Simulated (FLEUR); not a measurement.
**Anisotropy, exchange couplings and Dzyaloshinskii–Moriya interaction of 1 ML V on Ta(001), 3 substrate layers with FLEUR**

Wanted: anisotropy, exchange couplings and Dzyaloshinskii–Moriya interaction for 1 ML V on Ta(001), 3 substrate layers, with the cost of each step.

Method: PBE; all-electron FLAPW film, Dirac cores, scalar-relativistic bands, in FLEUR MaX-R8.1.

## 1. Starting point

The cell holds 4 atoms: 3 Ta and 1 V. Cell: a = 3.303 Å, b = 3.303 Å, c = 18.792 Å, α = 90.0°, β = 90.0°, γ = 90.0°. Pseudomorphic film on a typed substrate lattice, hard-sphere layer spacings, unrelaxed. Vacuum lies along c.

The settings of this session are cheaper than careful work needs (see the inputs), so it shows what such settings give, not the properties of the crystal.

## 2. Self-consistent state

The force theorems are single passes in this state's potential, so it has to be converged first.

No symmetry is used, so that later steps may turn the spins freely; k and −k are joined. FLEUR takes the sheet as a true film: the images along c are dropped, heights are typed in bohr, and the vacuum on both sides is semi-infinite. inpgen writes inp.xml from crystal.txt; cutoffs, mixing, functional, smearing and local orbitals are then set in the file. The k list scf (kpts.xml, not shown) is a Γ-centred 8×8×1 mesh; where the ranks do not divide the number of points, some are split in two of half the weight.

inp.xml

```
<?xml version="1.0" encoding="UTF-8" standalone="no"?>
<fleurInput fleurInputVersion="0.39">
   <comment>
      Ta3V
   </comment>
   <calculationSetup>
      <cutoffs Kmax="2.88" Gmax="8.6" GmaxXC="8.6" numbands="0"/>
      <scfLoop itmax="120" minDistance="0.00002" maxIterBroyd="15" imix="Anderson" alpha="0.03" precondParam="0.0" spinf="2.0" sdNocoIR="T"/>
      <coreElectrons ctail="F" frcor="F" kcrel="0" coretail_lmax="0"/>
      <xcFunctional name="pbe" relativisticCorrections="F"/>
      <magnetism jspins="2" l_noco="F" l_ss="F">
         <qss>0.0 0.0 0.0</qss>
         <mtNocoParams l_mperp="F" l_mtNocoPot="F" l_relaxSQA="F" mag_mixing_scheme="0" mix_RelaxWeightOffD="1.0" l_constrained="F" mix_constr="1.0"/>
         <sourceFreeMag l_sourceFree="F" l_scaleMag="F" mag_scale="1.0"/>
      </magnetism>
      <soc l_soc="F" theta="0.0" phi="0.0" spav="F"/>
      <expertModes spex="0" secvar="F"/>
      <geometryOptimization l_f="F" forcealpha="1.0" forcemix="BFGS" epsdisp="0.00001" epsforce="0.00001"/>
      <ldaU l_linMix="F" mixParam="0.05" spinf="1.0"/>
   </calculationSetup>
   <cell>
      <bzIntegration valenceElectrons="94.0" mode="hist" fermiSmearingEnergy="0.00110248">
         <kPointListSelection listName="scf"/>
         <xi:include xmlns:xi="http://www.w3.org/2001/XInclude" href="kpts.xml"> </xi:include>
      </bzIntegration>
      <xi:include xmlns:xi="http://www.w3.org/2001/XInclude" href="sym.xml"> </xi:include>
      <filmLattice scale="1.0" dVac="14.84" dTilda="17.34">
         <bravaisMatrixFilm>
            <row-1>    6.2409339100589758     0.0000000000000000</row-1>
            <row-2>    0.0000000000000000     6.2409339100589758</row-2>
         </bravaisMatrixFilm>
         <vacuumEnergyParameters vacuum="1" spinUp="-.25" spinDown="-.25"/>
         <vacuumEnergyParameters vacuum="2" spinUp="-.25" spinDown="-.25"/>
      </filmLattice>
   </cell>
   <atomSpecies>
      <species name="Tantalum (Ta)" element="Ta" atomicNumber="73">
         <mtSphere radius="2.49" gridPoints="823" logIncrement="0.016"/>
         <atomicCutoffs lmax="6" lnonsphr="6"/>
         <electronConfig flipSpins="F">
            <coreConfig>(1s1/2) (2s1/2) (2p1/2) (2p3/2) (3s1/2) (3p1/2) (3p3/2) (4s1/2) (3d3/2) (3d5/2) (4p1/2) (4p3/2) (4d3/2) (4d5/2)</coreConfig>
            <valenceConfig>(5s1/2) (5p1/2) (5p3/2) (6s1/2) (4f5/2) (4f7/2) (5d3/2) (5d5/2)</valenceConfig>
            <stateOccupation state="(5d3/2)" spinUp="0.600000" spinDown="0.600000"/>
            <stateOccupation state="(5d5/2)" spinUp="0.900000" spinDown="0.900000"/>
         </electronConfig>
         <energyParameters s="6" p="6" d="5" f="5"/>
         <lo type="SCLO" l="0" n="5" eDeriv="0"/>
         <lo type="SCLO" l="1" n="5" eDeriv="0"/>
         <lo type="SCLO" l="3" n="4" eDeriv="0"/>
      </species>
      <species name="Vanadium (1.501" element="V" atomicNumber="23">
         <mtSphere radius="2.49" gridPoints="823" logIncrement="0.015"/>
         <atomicCutoffs lmax="6" lnonsphr="6"/>
         <electronConfig flipSpins="F">
            <coreConfig>(1s1/2) (2s1/2) (2p1/2) (2p3/2)</coreConfig>
            <valenceConfig>(3s1/2) (3p1/2) (3p3/2) (4s1/2) (3d3/2) (3d5/2)</valenceConfig>
            <stateOccupation state="(3d3/2)" spinUp="0.6" spinDown="0.6"/>
            <stateOccupation state="(3d5/2)" spinUp="1.6505" spinDown="0.1495"/>
         </electronConfig>
         <energyParameters s="4" p="4" d="3" f="4"/>
         <lo type="SCLO" l="0" n="3" eDeriv="0"/>
         <lo type="SCLO" l="1" n="3" eDeriv="0"/>
      </species>
   </atomSpecies>
   <atomGroups>
      <atomGroup species="Tantalum (Ta)">
         <filmPos label="                   1">.0000000000 .0000000000 -4.5282059346</filmPos>
         <force calculate="T" relaxXYZ="TTT"/>
         <nocoParams  alpha="0.0" beta="0.0"/>
      </atomGroup>
      <atomGroup species="Tantalum (Ta)">
         <filmPos label="                   2">1.000/2.000 1.000/2.000 -1.4077176947</filmPos>
         <force calculate="T" relaxXYZ="TTT"/>
         <nocoParams  alpha="0.0" beta="0.0"/>
      </atomGroup>
      <atomGroup species="Tantalum (Ta)">
         <filmPos label="                   3">.0000000000 .0000000000 1.7127350327</filmPos>
         <force calculate="T" relaxXYZ="TTT"/>
         <nocoParams  alpha="0.0" beta="0.0"/>
      </atomGroup>
      <atomGroup species="Vanadium (1.501">
         <filmPos label="                   4">1.000/2.000 1.000/2.000 4.5282059346</filmPos>
         <force calculate="T" relaxXYZ="TTT"/>
         <nocoParams  alpha="0.0" beta="0.0"/>
      </atomGroup>
   </atomGroups>
   <output dos="F" band="F" slice="F">
      <bandDOS minEnergy="-.5*Htr" maxEnergy="0.5*Htr" sigma="0.015" storeEVData="T"/>
      <plotting iplot="0" polar="F">
         <plot TwoD="T" vec1="  1.0  0.0  0.0" vec2="  0.0  1.0  0.0" vec3="  0.0  0.0  1.0" zero="  0.0  0.0 -0.5" file="plot"/>
      </plotting>
      <moessbauerParams electricFieldGradient="F" isomerShift="F" coreHyperfine="F" valenceHyperfine="F"/>
   </output>
</fleurInput>
```

crystal.txt

```
Ta3V
&input film=T cartesian=F /
3.30256000000  0.00000000000  0.00000000000
0.00000000000  3.30256000000  0.00000000000
0.00000000000  0.00000000000  1.00000000000
1.8897261246
1.0 1.0 1.0

4
73 0.00000000000  0.00000000000  -4.52820593457
73 0.50000000000  0.50000000000  -1.40771769466
73 0.00000000000  0.00000000000  1.71273503269
23 0.50000000000  0.50000000000  4.52820593457 : 1.501

&kpt div1=8 div2=8 div3=1 gamma=T /
```

Launch:

```console
OMP_NUM_THREADS=1 inpgen -f crystal.txt -nosym -noco > inpgen.log  # inp.xml is then edited as shown
OMP_NUM_THREADS=1 mpirun -n 4 fleur_MPI > fleur.log
```

Log:

```text
Welcome to FLEUR        (www.flapw.de)
      MaX-Release 8.1          (www.max-centre.eu)

 ========== k-point set info ==========
 Selected k-point list: scf
 k-point list type: mesh
 0 x 0 x 0
 Number of k points: 36

 ------------Calculation Setup---------------------------
 Number of MPI-tasks      :            4
 Number of PE/node        :            4
 Number of OMP-threads    :            1
 k-points in parallel     :            4
 pe's per k-point         :            1
 No of k-point loops      :            9
 Eigenvalue solver        :       lapack
 Number of basis functions:          366
 Approximate size of matrices (H+S) per k-point:         0.004 GB
 --------------------------------------------------------
 Iteration:     1   Distance:      17.93150305 me/bohr^3
 Iteration:     2   Distance:      12.38243519 me/bohr^3
 Iteration:     3   Distance:      10.50850448 me/bohr^3
 Iteration:     4   Distance:      11.17487434 me/bohr^3
 Iteration:     5   Distance:      12.36304665 me/bohr^3
 Iteration:     6   Distance:      10.03865238 me/bohr^3
 Iteration:     7   Distance:      10.15721505 me/bohr^3
 Iteration:     8   Distance:       3.36882799 me/bohr^3
 Iteration:     9   Distance:       4.48590056 me/bohr^3
 Iteration:    10   Distance:       3.58146503 me/bohr^3
[... 45 iterations left out ...]
 Iteration:    56   Distance:       0.00006902 me/bohr^3
 Iteration:    57   Distance:       0.00006063 me/bohr^3
 Iteration:    58   Distance:       0.00006843 me/bohr^3
 Iteration:    59   Distance:       0.00005826 me/bohr^3
 Iteration:    60   Distance:       0.00006704 me/bohr^3
 Iteration:    61   Distance:       0.00008152 me/bohr^3
 Iteration:    62   Distance:       0.00004727 me/bohr^3
 Iteration:    63   Distance:       0.00002909 me/bohr^3
 Iteration:    64   Distance:       0.00002498 me/bohr^3
 Iteration:    65   Distance:       0.00001577 me/bohr^3

 ********************************************************************
 Run finished successfully
 Stop message:
   all done
 ********************************************************************

--- out.xml (last complete iteration) ---
<iteration numberForCurrentRun="   65" overallNumber="   65">
         [... left out ...]
         <bandgap value="0.0000000431" units="eV"/>
         <sumValenceSingleParticleEnergies value="-92.9685487110" units="Htr"/>
         <FermiEnergy value="-0.1239536030" units="Htr"/>
         <valenceDensity>
            <mtCharges spin="1">
               <mtCharge atomType="1" total="12.3445120" s="1.1764285" p="3.0299835" d="1.1414030" f="6.9950055"/>
               <mtCharge atomType="2" total="12.3770953" s="1.1769401" p="3.0814173" d="1.1136765" f="7.0023517"/>
               <mtCharge atomType="3" total="12.3228407" s="1.1719384" p="3.0731980" d="1.0725926" f="7.0021128"/>
               <mtCharge atomType="4" total="6.6272979" s="1.1778817" p="3.0981964" d="2.3421232" f="0.0070877"/>
            </mtCharges>
            <mtCharges spin="2">
               <mtCharge atomType="1" total="12.2209407" s="1.1739435" p="3.0252633" d="1.0249856" f="6.9951046"/>
               <mtCharge atomType="2" total="12.4086118" s="1.1766985" p="3.0784082" d="1.1495502" f="7.0012528"/>
               <mtCharge atomType="3" total="12.4223484" s="1.1771203" p="3.0694248" d="1.1760791" f="6.9975900"/>
               <mtCharge atomType="4" total="5.0211608" s="1.1600048" p="3.0873610" d="0.7651085" f="0.0068193"/>
            </mtCharges>
            <spinDependentCharge spin="1" total="47.9550615" interstitial="4.0986495" mtSpheres="43.6717459" vacuum1="0.0761152" vacuum2="0.1085510"/>
            <spinDependentCharge spin="2" total="46.0449388" interstitial="3.8458840" mtSpheres="42.0730619" vacuum1="0.0357027" vacuum2="0.0902902"/>
            <totalCharge value="94.0000002424"/>
         </valenceDensity>
         [... left out ...]
         <allElectronCharges>
            <spinDependentCharge spin="1" total="121.9550615" interstitial="4.0986525" mtSpheres="117.6717428" vacuum1="0.0761152" vacuum2="0.1085510"/>
            <spinDependentCharge spin="2" total="120.0449388" interstitial="3.8458871" mtSpheres="116.0730588" vacuum1="0.0357027" vacuum2="0.0902902"/>
            <totalCharge value="242.0000002459"/>
         </allElectronCharges>
         <magneticMomentsInMTSpheres units="muBohr">
            <globalMagMoment atomType="1" vec="0.00000   0.00000   0.12357"/>
            <localMagMoment atomType="1" vec="0.00000   0.00000   0.12357"/>
            <globalMagMoment atomType="2" vec="0.00000   0.00000  -0.03152"/>
            <localMagMoment atomType="2" vec="0.00000   0.00000  -0.03152"/>
            <globalMagMoment atomType="3" vec="0.00000   0.00000  -0.09951"/>
            <localMagMoment atomType="3" vec="0.00000   0.00000  -0.09951"/>
            <globalMagMoment atomType="4" vec="0.00000   0.00000   1.60614"/>
            <localMagMoment atomType="4" vec="0.00000   0.00000   1.60614"/>
         </magneticMomentsInMTSpheres>
         <moessbauerParams unitsHFF="kG" unitsIS="e/bohr^3" unitsEFG="Htr/bohr^2">
         </moessbauerParams>
         <totalEnergy value="   -47827.4456602120" units="Htr">
            <sumOfEigenvalues value="   -29348.1491971248">
               <coreElectrons value="-29255.1806484138"/>
               <valenceElectrons value="-92.9685487110"/>
            </sumOfEigenvalues>
            <densityCoulombPotentialIntegral value="-81634.4845674881"/>
            <densityEffectivePotentialIntegral value="-82939.9158552832"/>
            <chargeDenXCDenIntegral value="-998.2571498682"/>
            <FockExchangeEnergyValence value="0.0000000000"/>
            <FockExchangeEnergyCore value="0.0000000000"/>
            <atomTypeDependentContributions atomType="1">
               <electronNucleiInteractionDifferentMTs value="19462.8707600028"/>
               <MadelungTerm value="-27.0145696634"/>
            </atomTypeDependentContributions>
            <atomTypeDependentContributions atomType="2">
               <electronNucleiInteractionDifferentMTs value="19466.8526116969"/>
               <MadelungTerm value="-24.4229149773"/>
            </atomTypeDependentContributions>
            <atomTypeDependentContributions atomType="3">
               <electronNucleiInteractionDifferentMTs value="19466.1105774264"/>
               <MadelungTerm value="-25.2157485818"/>
            </atomTypeDependentContributions>
            <atomTypeDependentContributions atomType="4">
               <electronNucleiInteractionDifferentMTs value="1126.6883961174"/>
               <MadelungTerm value="-4.5373062921"/>
            </atomTypeDependentContributions>
            <tkbTimesEntropy value="0.0006693969"/>
            <freeEnergy value="-47827.4463296089"/>
            <extrapolationTo0K value="-47827.4459949105"/>
         </totalEnergy>
         <densityConvergence units="me/bohr^3">
            <chargeDensity spin="1" distance="0.0000081674"/>
            <chargeDensity spin="2" distance="0.0000114208"/>
            <overallChargeDensity distance="0.0000120629"/>
            <spinDensity distance="0.0000157725"/>
         </densityConvergence>
      </iteration>
```

Run time: 2.8 min. Hardware: 4 MPI ranks of Arm Neoverse V1, shared host; peak memory 0.78 GiB.

Spin moment in the muffin-tin sphere by atom:

| atom | spin moment in the muffin-tin sphere (μB) |
| --- | --- |
| Ta1 | 0.12 |
| Ta2 | -0.03 |
| Ta3 | -0.10 |
| V4 | 1.61 |

Numbers from this step:

| Item | Value |
| --- | --- |
| free energy | -1301451.1152 eV |
| program's band gap on this mesh (in a metal only a level spacing) | 4.31e-8 eV |
| magnetization | 1.910 μB |
| final state | ferromagnetic, with opposed induced moments |

After 65 cycles the largest moment stands at 1.61 μB.

## 3. Energy against the direction of the moments, rung 1

Anisotropy is a small difference, so it is taken from sums over occupied states at a frozen potential, where most errors cancel.

One pass with spin–orbit coupling for each direction, from the saved density. The k list mae (kpts.xml, not shown) is a Γ-centred 7×7×1 mesh.

Changes to inp.xml since step 2:

```diff
@@ -6,4 +6,4 @@
    <calculationSetup>
-      <cutoffs Kmax="2.88" Gmax="8.6" GmaxXC="8.6" numbands="0"/>
-      <scfLoop itmax="120" minDistance="0.00002" maxIterBroyd="15" imix="Anderson" alpha="0.03" precondParam="0.0" spinf="2.0" sdNocoIR="T"/>
+      <cutoffs Kmax="2.88" Gmax="8.6" GmaxXC="8.6" numbands="190"/>
+      <scfLoop itmax="1" minDistance="0.00002" maxIterBroyd="15" imix="Anderson" alpha="0.03" precondParam="0.0" spinf="2.0" sdNocoIR="T"/>
       <coreElectrons ctail="F" frcor="F" kcrel="0" coretail_lmax="0"/>
@@ -15,3 +15,3 @@
       </magnetism>
-      <soc l_soc="F" theta="0.0" phi="0.0" spav="F"/>
+      <soc l_soc="T" theta="0.0" phi="0.0" spav="F"/>
       <expertModes spex="0" secvar="F"/>
@@ -22,3 +22,3 @@
       <bzIntegration valenceElectrons="94.0" mode="hist" fermiSmearingEnergy="0.00110248">
-         <kPointListSelection listName="scf"/>
+         <kPointListSelection listName="mae"/>
          <xi:include xmlns:xi="http://www.w3.org/2001/XInclude" href="kpts.xml"> </xi:include>
@@ -93,2 +93,5 @@
    </output>
+   <forceTheorem>
+      <MAE theta="0.0 1.5707963 1.5707963" phi="0.0 0.0 1.5707963"/>
+   </forceTheorem>
 </fleurInput>
```

Launch:

```console
OMP_NUM_THREADS=1 mpirun -n 4 fleur_MPI -warn_only > fleur.log
```

Log:

```text
[banner, memory and clock lines left out]
Welcome to FLEUR        (www.flapw.de)
      MaX-Release 8.1          (www.max-centre.eu)

 ========== k-point set info ==========
 Selected k-point list: mae
 k-point list type: mesh
 0 x 0 x 0
 Number of k points: 52

 [... set-up left out ...]
 ********************************************************************
 Run finished successfully
 Stop message:
   Forcetheorem MAE
 ********************************************************************

--- out.xml (force theorem) ---
<Forcetheorem_MAE Angles="3" units="Htr">
            <Angle theta="0.0000000" phi="0.0000000" ev-sum="-93.047843251"/>
            <Angle theta="1.5707963" phi="0.0000000" ev-sum="-93.047825672"/>
            <Angle theta="1.5707963" phi="1.5707963" ev-sum="-93.047825672"/>
         </Forcetheorem_MAE>
```

It took 26 s on 4 MPI ranks; peak memory 0.61 GiB.

Anisotropy energies, by row:

| axis | x | y | z | band energy less the first axis' (meV a cell) |
| --- | --- | --- | --- | --- |
| z | 0 | 0 | 1 | 0 |
| x | 1 | 0 | 0 | 0.4783 |
| y | 0 | 1 | 0 | 0.4783 |

Shape anisotropy is not in these numbers.

## 4. Energy against the direction of the moments, rung 2

A second rung shows how far the first can be trusted.

The k list mae (kpts.xml, not shown) is a Γ-centred 20×20×1 mesh.

inp.xml is that of step 3.

Log:

```text
[banner, memory and clock lines left out]
Welcome to FLEUR        (www.flapw.de)
      MaX-Release 8.1          (www.max-centre.eu)

 ========== k-point set info ==========
 Selected k-point list: mae
 k-point list type: mesh
 0 x 0 x 0
 Number of k points: 400

 [... set-up left out ...]
 ********************************************************************
 Run finished successfully
 Stop message:
   Forcetheorem MAE
 ********************************************************************

--- out.xml (force theorem) ---
<Forcetheorem_MAE Angles="3" units="Htr">
            <Angle theta="0.0000000" phi="0.0000000" ev-sum="-93.047894778"/>
            <Angle theta="1.5707963" phi="0.0000000" ev-sum="-93.047804641"/>
            <Angle theta="1.5707963" phi="1.5707963" ev-sum="-93.047804641"/>
         </Forcetheorem_MAE>
```

It took 2.9 min on 4 MPI ranks; peak memory 2.1 GiB.

Anisotropy energies, by row:

| axis | x | y | z | band energy less the first axis' (meV a cell) |
| --- | --- | --- | --- | --- |
| z | 0 | 0 | 1 | 0 |
| x | 1 | 0 | 0 | 2.453 |
| y | 0 | 1 | 0 | 2.453 |

(Continued in part 2 of 3.)

[Logs and program files are shortened in this print: banners, set-up blocks, solver, clock and traceback lines can be left out without a mark of their own.]

[Logs are printed without paths, hosts, clocks, repeated set-up lines and the standing remarks that a program may print on its own settings, such as how far it seeks lower states.]

[Hosts, paths, dates, database ids (printed as entryN), source tags and the programs' standing remarks are cut or masked in the printed files.]

[Where a cell is said to come from a database of computed structures, the database is the Materials Project.]
